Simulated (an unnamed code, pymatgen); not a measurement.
# From a powder pattern to the unit cell

Radiation: Cu Kα1 X-rays, λ = 1.54056 Å. One phase. It contains As and P.

Calculated pattern (pymatgen): kinematic powder X-ray diffraction, neutral independent atoms without anomalous dispersion, Lorentz-polarisation factor of an unpolarised beam without monochromator, isotropic B of 0.71 Å² (As) and 1.01 Å² (P). Listed are lines of intensity 0.1 or more between 1° and 35°.

```
2θ (°)   d (Å)      I
13.507  6.5502    5.5
15.258  5.8021    4.8
18.107  4.8952   26.8
20.135  4.4065   21.8
20.320  4.3667  100.0
20.541  4.3202   82.0
23.569  3.7716    3.5
23.952  3.7121   16.6
25.360  3.5092    3.0
27.206  3.2751    3.4
29.155  3.0604    4.9
30.795  2.9011   44.5
31.189  2.8653   32.8
31.486  2.8390   12.0
31.776  2.8138   27.5
32.852  2.7240    8.2
33.276  2.6902   16.6
33.624  2.6632    1.4
33.902  2.6420    0.4
```

**Task.** Index the lines, give the cell and say what the absences tell of the space group.

The lines index on monoclinic axes, where 1/d² = h²a*² + k²b*² + l²c*² + 2hl a*c* cos β*. Least squares over the listed lines gives a*² = 0.010432, b*² = 0.012875, c*² = 0.029705 and 2a*c* cos β* = 0.000567 Å⁻².

```
2θ (°)  1/d² obs     hkl  1/d² calc
13.507   0.02331     110    0.02331
15.258   0.02970     001    0.02970
18.107   0.04173     200    0.04173
20.135   0.05150     020    0.05150
20.320   0.05244  1 1 -1    0.05244
20.541   0.05358     111    0.05358
23.569   0.07030  2 0 -1    0.07030
23.952   0.07257     201    0.07257
25.360   0.08121     021    0.08121
27.206   0.09323     220    0.09323
29.155   0.10677     310    0.10677
30.795   0.11882     002    0.11882
31.189   0.12180  2 2 -1    0.12180
31.486   0.12407     221    0.12407
31.776   0.12631     130    0.12631
32.852   0.13477  3 1 -1    0.13477
33.276   0.13817     311    0.13817
33.624   0.14099  1 1 -2    0.14099
33.902   0.14326     112    0.14326
```

Cell: a = 9.7919 Å, b = 8.8129 Å, c = 5.8029 Å, β = 90.92°; volume 500.7 Å³. Other choices of a and c in the same plane describe the same lattice.

All indices obey h+k=2n, so the lattice is C-centred (C). The space group sets no further condition on zones or rows. Absences alone leave C2, Cm and C2/m; intensities must choose among them.

The lines alone don't give the cell's content. In the model, 4 formula units of As3P fill the cell, 31.3 Å³ a site, density 3.39 g/cm³.

The structure behind the pattern is As3P in C2/m (no. 12):

```
site  atom       x       y       z
  8j    As  0.6461  0.1376  0.7525
  4i    As  0.1390       0  0.2518
  4i     P  0.2874       0  0.5680
```

The structure is made up (other elements in a known structure type) and was relaxed with DFT (r2SCAN) in that symmetry; it need not be stable.

What the underlying runs cost (As3P), all on 4 threads of Arm Neoverse V2, shared host:

| program | run | level | atoms | k-mesh | cutoff | wall time |
| --- | --- | --- | --- | --- | --- | --- |
| pymatgen | X-ray powder pattern | – | – | – | – | 1.1 s |
| unnamed code | cell relaxation | r2SCAN | 8 | 4×4×5 | 500 eV | 96 s |

[Logs are printed without paths, hosts, clocks, repeated set-up lines and the standing remarks that a program may print on its own settings, such as how far it seeks lower states.]

[A formula made up here can match a known compound.]
